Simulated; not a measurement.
# AlGaP2 (zincblende [001] superlattice): converging the G0W0 gap

Aim: see how the G0W0 gap of AlGaP2 (zincblende [001] superlattice) on LDA moves with empty bands and screening cutoff, and what each rung costs.

Main program and level: unnamed code; G0W0 on LDA, plane waves, PAW.

## Step 1: The starting structure

The cell holds 16 atoms: 4 Ga, 8 P and 4 Al. Its edges and angles: a = 3.830 Å, b = 3.830 Å, c = 21.626 Å, α = 90.0°, β = 90.0°, γ = 90.0°. It derives from GaP. Regions: GaP, 8 atoms (4 Ga and 4 P); AlP, 8 atoms (4 Al and 4 P). The structure's axis is c.

The structure was relaxed with LDA. The runs that relaxed it are not among those shown. The default PAW set here is soft_2. Its files were made with PBE.

## Step 2: 239 empty bands, screening to 48 eV

G0W0 replaces the xc potential by the self-energy, built once from these orbitals. Only a window of levels is corrected, while the sums run over the empty bands that the input names.

File input.yaml:

```yaml
crystal:
  lattice:
    - [3.8302022335, 0.0, 0.0]
    - [0.0, 3.8302022335, 0.0]
    - [0.0, 0.0, 21.625597171]
  atoms:
    - { symbol: Ga, position: [0.0, 0.0, 0.0326805905] }
    - { symbol: P, position: [0.5, 0.0, 0.0947248466] }
    - { symbol: Ga, position: [0.5, 0.5, 0.1567177748] }
    - { symbol: P, position: [0.0, 0.5, 0.218729934] }
    - { symbol: Ga, position: [0.0, 0.0, 0.2807420932] }
    - { symbol: P, position: [0.5, 0.0, 0.3427350213] }
    - { symbol: Ga, position: [0.5, 0.5, 0.4047792774] }
    - { symbol: P, position: [0.0, 0.5, 0.4670487069] }
    - { symbol: Al, position: [0.0, 0.0, 0.5297937269] }
    - { symbol: P, position: [0.5, 0.0, 0.5927402287] }
    - { symbol: Al, position: [0.5, 0.5, 0.6557328864] }
    - { symbol: P, position: [0.0, 0.5, 0.718729934] }
    - { symbol: Al, position: [0.0, 0.0, 0.7817269815] }
    - { symbol: P, position: [0.5, 0.0, 0.8447196392] }
    - { symbol: Al, position: [0.5, 0.5, 0.907666141] }
    - { symbol: P, position: [0.0, 0.5, 0.9704111611] }
kpoints:
  mp_grid: { grid: [4, 4, 2] }
hamiltonian:
  xc: lda
scf:
  occupations: { method: fixed }
gw:
  n_empty_bands: 239
  ecut_chi: 48
  qp_bands: [v4, c4]
  qp_kpoints: band_edges
  screening: { model: contour_deformation }
```

Started as:

```
dft run input.yaml --threads 3 --pin off --max-ram 92160MiB --backend cuda --events-out ev --progress --plain --runs-dir out --devices 1 --max-vram 13GiB  # rebuilt from the run's record
```

Numbers of over 12 decimals in the logs are rounded to 6 here.

Log:

```text
GPUs: using 1 of 1 available (devices: 1).
Engine: dft, x86_64-unknown-linux-gnu
Pseudopotentials: kind: paw
Pseudopotential: Ga, paw, valence charge 13, recommended cutoff 420 eV (normal), Ga.paw
Pseudopotential: P, paw, valence charge 5, recommended cutoff 420 eV (normal), P.paw
Pseudopotential: Al, paw, valence charge 3, recommended cutoff 420 eV (normal), Al.paw
Functional definition: SPW92
  exchange = slater_x
  correlation = pw_c
device memory: the entry about to start is reckoned to put 4.5 GiB on a device that reports 50.3 GiB free (of which the cap on the GPU budget leaves the run 13.0 GiB)
GPU FFT provider: cuFFT
GPU libraries: cuBLAS 13.8.2, cuFFT 12.4.0, cuSOLVER 12.3.4
Crystal: 16 atoms, lattice volume = 317.257 Å³
Basis set: ecut = 420 eV, 6169 PW (Γ)
Bands: 68, of which v1, the nominal top of the filled ones, is band 52 counted from 1 (51 counted from 0)
Symmetry: 8 space group operations
Space group: P-4m2 (ITA 115), of the structure as read, at distance tolerance 6.8e-5 Å
k-points: 12 of 32
Non-local potential: Ga, projectors of the file, l = 0: 2, l = 1: 2, l = 2: 3, l = 3: 1
Non-local potential: P, projectors of the file, l = 0: 2, l = 1: 2, l = 2: 2
Non-local potential: Al, projectors of the file, l = 0: 2, l = 1: 2, l = 2: 1
PAW form: soft (Blöchl's): semilocal exchange-correlation on the pseudo side does not see the compensation charge
PAW frozen core: Ga, regenerated for the run's functional, and the local potential with it (the file was generated under x = pbe(κ = 0.804, μ = 0.219515), c = pbe(β = 0.066725))
PAW frozen core: P, regenerated for the run's functional, and the local potential with it (the file was generated under x = pbe(κ = 0.804, μ = 0.219515), c = pbe(β = 0.066725))
PAW frozen core: Al, regenerated for the run's functional, and the local potential with it (the file was generated under x = pbe(κ = 0.804, μ = 0.219515), c = pbe(β = 0.066725))
PAW one-centre angular grid: Ga, 590 points (default); XC on 64 Gauss nodes
PAW one-centre angular grid: P, 110 points (default); XC on 64 Gauss nodes
PAW one-centre angular grid: Al, 110 points (default); XC on 64 Gauss nodes
Initial density: superposition of atomic densities (neutral atoms: chi_scale 0, normalization atom), corrected by the library's trained network
Initial wavefunctions: pseudopotential atomic-orbital guess
GPU buffer pool allocated for 109350 grid points (all kernels)
GPU transforms: local potential and band sums: pruned to the plane-wave sphere, on 25×25×150
Functional: x = slater, c = lda
SCF iter   1: F=—  HF=-22694.901822 eV  |F-HF|=—  |Δ(HF+E_count)|=         —  Δρ=5.32e-3  dr2=7.95e-2  ethr=1.77e-3  ⟨swp⟩=6.4  Hψ=3100  notcnv=0  defer=159
preconditioner: auto → Resta (q_TF=auto, 2.265 Å⁻¹)  ε∞=4.0  [insulator: Δε(μ)=1.245 eV  Ē_g=12.377 eV  n_scr=58 (ndim 8)  ℏωp=21.3 eV  f_vac=0.000  ε∞_Penn≈4.0]
SCF iter   2: F=—  HF=-22694.887294 eV  |F-HF|=—  |Δ(HF+E_count)|=   1.45e-2  Δρ=2.64e-3  dr2=1.79e-2  ethr=7.64e-5  ⟨swp⟩=2.8  Hψ=1267  notcnv=0  defer=168
SCF iter   3: F=—  HF=-22694.883203 eV  |F-HF|=—  |Δ(HF+E_count)|=   4.09e-3  Δρ=5.39e-4  dr2=2.74e-3  ethr=1.72e-5  ⟨swp⟩=3.0  Hψ=1087  notcnv=0  defer=168
SCF iter   4: F=—  HF=-22694.882869 eV  |F-HF|=—  |Δ(HF+E_count)|=   3.34e-4  Δρ=2.01e-4  dr2=1.86e-4  ethr=2.63e-6  ⟨swp⟩=4.1  Hψ=1481  notcnv=0  defer=168
SCF iter   5: F=—  HF=-22694.882865 eV  |F-HF|=—  |Δ(HF+E_count)|=   3.70e-6  Δρ=4.29e-5  dr2=9.16e-6  ethr=1.78e-7  ⟨swp⟩=2.1  Hψ=930  notcnv=0  defer=168
SCF iter   6: F=—  HF=-22694.882867 eV  |F-HF|=—  |Δ(HF+E_count)|=   1.98e-6  Δρ=1.76e-5  dr2=1.50e-6  ethr=8.81e-9  ⟨swp⟩=2.0  Hψ=1440  notcnv=0  defer=166
SCF iter   7: F=—  HF=-22694.882867 eV  |F-HF|=—  |Δ(HF+E_count)|=   2.86e-7  Δρ=7.70e-6  dr2=1.74e-7  ethr=1.44e-9  ⟨swp⟩=2.3  Hψ=1341  notcnv=0  defer=166
SCF iter   8: F=-22694.882867 eV  HF=-22694.882867 eV  |F-HF|=7.20e-10  |Δ(HF+E_count)|=   6.14e-8  Δρ=1.97e-6  dr2=1.45e-8  ethr=9.62e-11  ⟨swp⟩=16.8  Hψ=4845  notcnv=0
SCF 1 converged in 8 iterations: F = -22694.882867 eV  dr2 = 1.45e-8
  greatest PAW one-centre occupation: 0.994 electrons in one spin orbital (limit 2), on the Ga atom at site 6 (counted from 0), in its partial waves of l = 2
device memory: the entry about to start is reckoned to put 5.5 GiB (of the 5.6 GiB reckoned in all, the device holds 0.1 GiB already) on a device that reports 50.2 GiB free (of which the cap on the GPU budget leaves the run 12.9 GiB)
NSCF: frozen V_eff on 12 k-points
the band table was solved once the SCF had ended and its energy, with any forces and stress, was formed, with the checks that follow a solve (3322 applications of the Hamiltonian). They found nothing against the state; the energy, forces and stress were not computed again (output.eigenvalues in the input reference)
device memory: the entry about to start is reckoned to put 5.7 GiB on a device that reports 54.1 GiB free (of which the cap on the GPU budget leaves the run 13.0 GiB)
NSCF: frozen V_eff on 12 k-points
G₀W₀ screening: q 1/12
[... further progress lines ...]
SCF converged after 8 iterations
Free energy (F): -22694.882867 eV
Harris-Foulkes:  -22694.882867 eV  (|F-HF|=7.20e-10)
Internal energy: -22694.882867 eV  (E = F + TS)
E sigma→0 (E₀):  -22694.882867 eV
Fermi energy:    6.183647 eV
--- Per-component energies (eV) ---
  E_band       = -252.395319
  E_kinetic    = 1129.890355
  E_local      = -18888.369839  (includes V_loc(G=0)·N_el)
  E_nonlocal   = 2035.715615
  E_hartree    = 9026.773773
  E_xc         = -926.309533
  E_vxc        = -844.091484  (∫ρ·V_xc dr)
  E_paw        = -13746.341597  (= ΣΔE_a)
  E_vpaw       = -1739.088768  (= ΣTr[D̂ρ^β])
  E_aug_tail   = -0.000468  (compensation charges beyond the density's cutoff)
  E_ewald      = -1334.316770
  E_core_change = 8.075598  (= ΣΔE_core)
  E_smearing   = -0.000000  (= −TS)
  E_closure    = -0.000000  (closes the sum)
  Σ components = -22694.882867   (vs F -22694.882867, Δ=0.00e0)
--- Band table (eV; the first three rows and the last of 12) ---
  k-point 0: bands = [... 48 lower, 5.5478, 6.1598, 6.1836, 6.1836, 7.4272, 7.7245, 7.8266, 8.1169, ... 12 higher]
  k-point 1: bands = [... 48 lower, 5.8092, 5.8868, 6.1170, 6.1170, 7.4218, 7.7338, 7.9366, 8.0045, ... 12 higher]
  k-point 2: bands = [... 48 lower, 5.5586, 5.5639, 5.5839, 5.9586, 8.2264, 8.5649, 8.5993, 8.6609, ... 12 higher]
  k-point 11: bands = [... 48 lower, 3.5119, 3.5119, 3.5204, 3.5525, 7.6232, 7.6951, 8.0097, 8.0433, ... 12 higher]
--- G₀W₀: contour deformation, 6 samples at zero and on the imaginary axis and 1 off it, 32 q-points, 239 empty bands' worth ---
  eigenvalues of the whole cell's RPA ε∞ on this k-mesh (on a slab, of 1 + 4πα/V) = 9.2649, 11.7943, 11.7943; static W/v taken at q = 0 is 0.057233
  bands read: the sum over 291 bands ends inside a degenerate multiplet in 2 slots, whose members it reads at an even weight; the widest, k=0: bands 291 to 292 (counted from 1) at 1/2 each
  gw.qp_kpoints: band_edges: 8 of 12 stored k-points solved, in 1 pass; an edge of the gap read off the rows below is read off those points alone
    valence top: of the k-points left out ik 7 came nearest to being solved in a further pass, in band 52 (counted from 1, as in the quasiparticle table): it holds the edge there only if its correction is more favourable than any solved in that band by at least 1.020 eV; those differ by 0.229 eV
    conduction bottom: of the k-points left out ik 6 came nearest to being solved in a further pass, in band 53 (counted from 1, as in the quasiparticle table): it holds the edge there only if its correction is more favourable than any solved in that band by at least 1.045 eV; those differ by 0.454 eV
    ik  band        ε_KS         Σx   Σc(E_QP)       V_xc       Z   E_QP_lin       E_QP  E_QP is
     0    49      5.5478   -16.3287     1.9428   -14.4063  0.7665     5.5681     5.5681  root
     0    50      6.1598   -16.4505     1.4955   -15.0615  0.7747     6.2662     6.2663  root
     0    51      6.1836   -16.8967     1.7467   -15.2220  0.7722     6.2556     6.2557  root
     0    52      6.1836   -16.8967     1.7467   -15.2220  0.7722     6.2556     6.2557  root
     0    53      7.4272    -5.6504    -3.6094    -9.7897  0.7904     7.9600     7.9570  root
     0    54      7.7245    -6.7957    -3.6189   -11.0414  0.7898     8.3554     8.3512  root
     0    55      7.8266    -7.2109    -3.5975   -11.4379  0.7920     8.4602     8.4560  root
     0    56      8.1169    -6.8883    -3.6982   -11.2859  0.7874     8.8218     8.8163  root
     1    49      5.8092   -16.1892     1.8894   -14.3344  0.7682     5.8438     5.8438  root
     1    50      5.8868   -16.5714     1.4588   -15.2401  0.7733     6.0141     6.0143  root
     1    51      6.1170   -16.9342     1.7441   -15.2595  0.7720     6.1863     6.1864  root
     1    52      6.1170   -16.9342     1.7441   -15.2595  0.7720     6.1863     6.1864  root
     1    53      7.4218    -5.7722    -3.5990    -9.9124  0.7903     7.9662     7.9631  root
     1    54      7.7338    -6.5655    -3.6229   -10.7325  0.7923     8.2811     8.2779  root
     1    55      7.9366    -7.0321    -3.6465   -11.3876  0.7882     8.6511     8.6456  root
     1    56      8.0045    -7.2623    -3.6762   -11.6420  0.7882     8.7135     8.7080  root
     2    49      5.5586   -16.4995     1.9876   -14.5389  0.7663     5.5855     5.5855  root
     2    50      5.5639   -16.2202     1.7552   -14.5198  0.7699     5.6186     5.6187  root
     2    51      5.5839   -16.2879     1.7427   -14.6015  0.7701     5.6402     5.6402  root
     2    52      5.9586   -16.9041     1.8552   -15.1151  0.7702     6.0248     6.0248  root
     2    53      8.2264    -6.4081    -3.7480   -10.8053  0.7874     8.8805     8.8756  root
     2    54      8.5649    -6.8994    -3.7977   -11.4150  0.7850     9.2893     9.2829  root
     2    55      8.5993    -7.0599    -3.8085   -11.5687  0.7858     9.3057     9.2996  root
     2    56      8.6609    -8.7420    -3.6886   -13.3671  0.7841     9.6077     9.5973  root
[...]
11    49      3.5119   -15.6286     2.5548   -12.9133  0.7436     3.3509     3.3514  root
    11    50      3.5119   -15.6286     2.5548   -12.9133  0.7436     3.3509     3.3514  root
    11    51      3.5204   -15.4792     2.4958   -12.8452  0.7447     3.3819     3.3822  root
    11    52      3.5525   -15.4645     2.4971   -12.8100  0.7448     3.3947     3.3951  root
    11    53      7.6232    -5.8645    -3.4804    -9.8702  0.7910     8.1514     8.1485  root
    11    54      7.6951    -5.9415    -3.4950    -9.9539  0.7908     8.2152     8.2124  root
    11    55      8.0097    -6.8800    -3.5087   -10.9195  0.7937     8.5434     8.5405  root
    11    56      8.0433    -6.8368    -3.5173   -10.8828  0.7930     8.5749     8.5720  root
```

Elapsed: 27 s, on 1 × NVIDIA H100 80GB HBM3 (shared by 6 runs) with 3 threads of AMD EPYC 7R13 (Zen 3), shared host; peak memory 1.7 GiB; 45 s of CPU time.

The column dr2 measures how far the density is from self-consistency, as an energy; F and HF (Harris–Foulkes) agree once it is small.

This step gave:

```yaml
bands_summed: 291
rpa_eps_infinity_on_this_mesh_eigenvalues: 9.265, 11.79, 11.79
plane_waves_in_the_screening_matrix: 221
q_points_in_the_mesh: 32
g0w0_gap_on_the_mesh: 1.691 eV
k_of_the_valence_top: 0, 0, 0
k_of_the_conduction_bottom: 0, 0, 0
starting_gap_on_the_mesh: 1.238 eV
z_at_the_valence_top: 0.7747
z_at_the_conduction_bottom: 0.7904
least_direct_g0w0_gap_on_the_computed_points: 1.691 eV
```

The gap on the mesh goes from 1.24 eV to 1.69 eV, a correction of +0.45 eV, though a band edge has moved to another state.

## Step 3: 946 empty bands, screening to 120 eV

Another rung: the empty bands reach about as high as the screening cutoff, so the two stay in balance.

input.yaml: that of step 2 with these lines changed.

```diff
@@ -29,4 +29,4 @@
 gw:
-  n_empty_bands: 239
-  ecut_chi: 48
+  n_empty_bands: 946
+  ecut_chi: 120.0
   qp_bands: [v4, c4]
```

Log:

```text
GPUs: using 1 of 1 available (devices: 1).
[...]
GPU FFT provider: cuFFT
GPU libraries: cuBLAS 13.8.2, cuFFT 12.4.0, cuSOLVER 12.3.4
Crystal: 16 atoms, lattice volume = 317.257 Å³
Basis set: ecut = 420 eV, 6169 PW (Γ)
Bands: 68, of which v1, the nominal top of the filled ones, is band 52 counted from 1 (51 counted from 0)
Symmetry: 8 space group operations
[...]
k-points: 12 of 32
[...]
GPU buffer pool allocated for 109350 grid points (all kernels)
[...]
SCF iter   1: F=—  HF=-22694.901822 eV  |F-HF|=—  |Δ(HF+E_count)|=         —  Δρ=5.32e-3  dr2=7.95e-2  ethr=1.77e-3  ⟨swp⟩=6.4  Hψ=3100  notcnv=0  defer=159
[...]
SCF iter   8: F=-22694.882867 eV  HF=-22694.882867 eV  |F-HF|=7.20e-10  |Δ(HF+E_count)|=   6.14e-8  Δρ=1.97e-6  dr2=1.45e-8  ethr=9.62e-11  ⟨swp⟩=16.8  Hψ=4845  notcnv=0
SCF 1 converged in 8 iterations: F = -22694.882867 eV  dr2 = 1.45e-8
[...]
NSCF: frozen V_eff on 12 k-points
[...]
G₀W₀ screening: q 1/12
[... further progress lines ...]
SCF converged after 8 iterations
Free energy (F): -22694.882867 eV
[...]
Internal energy: -22694.882867 eV  (E = F + TS)
E sigma→0 (E₀):  -22694.882867 eV
Fermi energy:    6.183647 eV
[...]
--- Band table (eV; the first three rows and the last of 12) ---
  k-point 0: bands = [... 48 lower, 5.5478, 6.1598, 6.1836, 6.1836, 7.4272, 7.7245, 7.8266, 8.1169, ... 12 higher]
  k-point 1: bands = [... 48 lower, 5.8092, 5.8868, 6.1170, 6.1170, 7.4218, 7.7338, 7.9366, 8.0045, ... 12 higher]
  k-point 2: bands = [... 48 lower, 5.5586, 5.5639, 5.5839, 5.9586, 8.2264, 8.5649, 8.5993, 8.6609, ... 12 higher]
  k-point 11: bands = [... 48 lower, 3.5119, 3.5119, 3.5204, 3.5525, 7.6232, 7.6951, 8.0097, 8.0433, ... 12 higher]
[...]
0    49      5.5478   -16.3287     1.4832   -14.4063  0.7606     5.1064     5.1086  root
     0    50      6.1598   -16.4505     1.0063   -15.0615  0.7677     5.7759     5.7771  root
     0    51      6.1836   -16.8967     1.2641   -15.2220  0.7655     5.7714     5.7730  root
     0    52      6.1836   -16.8967     1.2641   -15.2220  0.7655     5.7714     5.7730  root
     0    53      7.4272    -5.6504    -3.8506    -9.7897  0.7884     7.7167     7.7158  root
     0    54      7.7245    -6.7957    -3.9088   -11.0414  0.7876     8.0625     8.0613  root
     0    55      7.8266    -7.2109    -3.8951   -11.4379  0.7899     8.1595     8.1584  root
     0    56      8.1169    -6.8883    -4.0020   -11.2859  0.7847     8.5141     8.5125  root
[...]
11    53      7.6232    -5.8645    -3.7400    -9.8702  0.7887     7.8896     7.8889  root
    11    54      7.6951    -5.9415    -3.7476    -9.9539  0.7885     7.9605     7.9598  root
    11    55      8.0097    -6.8800    -3.7791   -10.9195  0.7915     8.2707     8.2701  root
    11    56      8.0433    -6.8368    -3.7854   -10.8828  0.7907     8.3045     8.3039  root
```

The job ended after 2.4 min (1 × NVIDIA H100 80GB HBM3 (shared by 6 runs) with 3 threads; peak memory 4.2 GiB; 4.1 min of CPU time).

This step gave:

- bands summed: 998
- RPA ε∞ on this mesh (eigenvalues): 9.096, 11.57, 11.57
- plane waves in the screening matrix: 963
- q-points in the mesh: 32
- G0W0 gap on the mesh: 1.939 eV
- k of the valence top: 0, 0, 0
- k of the conduction bottom: 0, 0, 0
- starting gap on the mesh: 1.238 eV
- Z at the valence top: 0.7677
- Z at the conduction bottom: 0.7884
- least direct G0W0 gap on the computed points: 1.939 eV

Against the run with 4×4×2 mesh, 239 empty bands, screening to 48 eV, the gap moves by +0.25 eV.

## Step 4: Convergence and cost

Times are wall times on 1 × NVIDIA H100 80GB HBM3 (shared by 6 runs) with 3 threads of AMD EPYC 7R13 (Zen 3), shared host, good to a factor of about two.

```tsv
mesh	files	frequency	bands summed	cutoff (eV)	start (eV)	G0W0 (eV)	time	host memory (GiB)
4×4×2	default PAW	contour deformation	291	48	1.238	1.691	27 s	1.7
4×4×2	default PAW	contour deformation	998	120	1.238	1.939	2.4 min	4.2
```

The parts of the quasiparticle energy at the two band edges (eV; QP = start + Σx + Σc − Vxc):

```tsv
run	edge	start	Σx	Σc	Vxc	Z	QP
291 bands	valence top	6.16	-16.45	1.50	-15.06	0.77	6.27
291 bands	conduction bottom	7.43	-5.65	-3.61	-9.79	0.79	7.96
998 bands	valence top	6.16	-16.45	1.01	-15.06	0.77	5.78
998 bands	conduction bottom	7.43	-5.65	-3.85	-9.79	0.79	7.72
```

 Where G0W0 reorders the edges (291 bands and 998 bands), the two states listed lie further apart at the start than the starting gap.

## Step 5: Results

```json
{
  "291 bands, 48 eV": "1.691 eV",
  "998 bands, 120 eV": "1.939 eV",
  "estimated limit in bands and cutoff": "2.04 eV",
  "mesh and start": "4×4×2, LDA"
}
```

In words: A line in one over the bands through the two rungs gives 2.04 eV, +0.10 eV from the top rung; with two points alone it is an unchecked estimate. The rungs stand 0.35 eV (291 bands) and 0.10 eV (998 bands) from it. From 291 to 998 bands the gap moves by +0.25 eV while the time grows 5.2-fold. Σc changes by −0.49 eV at the valence top and −0.24 eV at the conduction bottom, so the valence edge carries most of the change. The 4×4×2 mesh is coarse for this cell (its supercell is 15 Å along the shortest edge). The RPA ε∞ on it, from the LDA start, is 9.10 and 11.57; such meshes misread the long-range screening, most where the gap is narrow. The many-body steps are scalar-relativistic: spin-orbit coupling is not in them.

[Paths, hosts, dates, memory and timing lines, banners, echoed tables and standing remarks are left out of the program output.]

[Logs are printed without paths, hosts, clocks, repeated set-up lines and the standing remarks that a program may print on its own settings, such as how far it seeks lower states.]

[Runs of the session that timed out or met a known fault of the program may be left out.]

[Cells called generated may have been cut or substituted from an entry of the Crystallography Open Database or the Materials Project.]

[Hosts, paths, dates, database ids (printed as entryN), source tags and the programs' standing remarks are cut or masked in the printed files.]
